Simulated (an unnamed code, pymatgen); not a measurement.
# What cell gives these lines?

Radiation: Cu Kα1 X-rays, λ = 1.54056 Å. One phase. Its formula is Na2Mo. Its calculated density is 2.62 g/cm³.

The pattern is calculated, not measured: kinematic powder X-ray diffraction, neutral independent atoms without anomalous dispersion, Lorentz-polarisation factor of an unpolarised beam without monochromator (pymatgen; isotropic B of 0.83 Å² (Mo) and 0.97 Å² (Na)). Listed are lines of intensity 2 or more between 10° and 80°.

| 2θ (°) | d (Å) | I |
| --- | --- | --- |
| 21.635 | 4.1042 | 100.0 |
| 25.032 | 3.5544 | 12.9 |
| 35.695 | 2.5133 | 87.8 |
| 42.124 | 2.1434 | 47.3 |
| 44.093 | 2.0521 | 3.5 |
| 51.371 | 1.7772 | 13.7 |
| 56.370 | 1.6308 | 18.2 |
| 57.971 | 1.5896 | 4.5 |
| 64.125 | 1.4511 | 25.2 |
| 68.533 | 1.3681 | 12.6 |
| 75.608 | 1.2567 | 7.1 |
| 79.740 | 1.2016 | 11.7 |

Find the lattice, the cell and the symmetry.

Take 1/d² = (2 sin θ/λ)² for each line. The values are whole multiples N of one number, 0.019789 Å⁻², so the metric is cubic with N = h² + k² + l².

| 2θ (°) | 1/d² (Å⁻²) | N | hkl | a = d√N (Å) |
| --- | --- | --- | --- | --- |
| 21.635 | 0.05937 | 3 | 111 | 7.1087 |
| 25.032 | 0.07915 | 4 | 200 | 7.1088 |
| 35.695 | 0.15831 | 8 | 220 | 7.1086 |
| 42.124 | 0.21767 | 11 | 311 | 7.1088 |
| 44.093 | 0.23746 | 12 | 222 | 7.1087 |
| 51.371 | 0.31662 | 16 | 400 | 7.1087 |
| 56.370 | 0.37599 | 19 | 331 | 7.1087 |
| 57.971 | 0.39578 | 20 | 420 | 7.1087 |
| 64.125 | 0.47494 | 24 | 422 | 7.1087 |
| 68.533 | 0.53430 | 27 | 511, 333 | 7.1087 |
| 75.608 | 0.63324 | 32 | 440 | 7.1087 |
| 79.740 | 0.69260 | 35 | 531 | 7.1087 |

Cell: a = 7.1087 Å; volume 359.2 Å³.

All indices obey h, k, l all odd or all even, so the lattice is face-centred (F). The space group sets no further condition on zones or rows. Absences alone leave F23, Fm-3, F432, F-43m and Fm-3m; intensities must choose among them.

Z = ρV/(1.6605 M) = 2.62 × 359.2/(1.6605 × 141.92) = 3.99, so Z = 4.

The pattern was computed from this structure, Na2Mo, Fm-3m (no. 225):

| site | atom | x | y | z |
| --- | --- | --- | --- | --- |
| 4a | Mo | 0 | 0 | 0 |
| 8c | Na | 1/4 | 1/4 | 3/4 |

A made-up structure: cell and coordinates come from a PBE relaxation of a made-up starting structure.

What the underlying runs cost (Na2Mo), all on 4 threads of Arm Neoverse V2, shared host:

| program | run | level | atoms | k-mesh | cutoff | wall time |
| --- | --- | --- | --- | --- | --- | --- |
| pymatgen | X-ray powder pattern | – | – | – | – | 1.3 s |
| unnamed code | cell relaxation | PBE | 3 | 7×7×7 | 420 eV | 2.6 s |

[A formula made up here can match a known compound.]
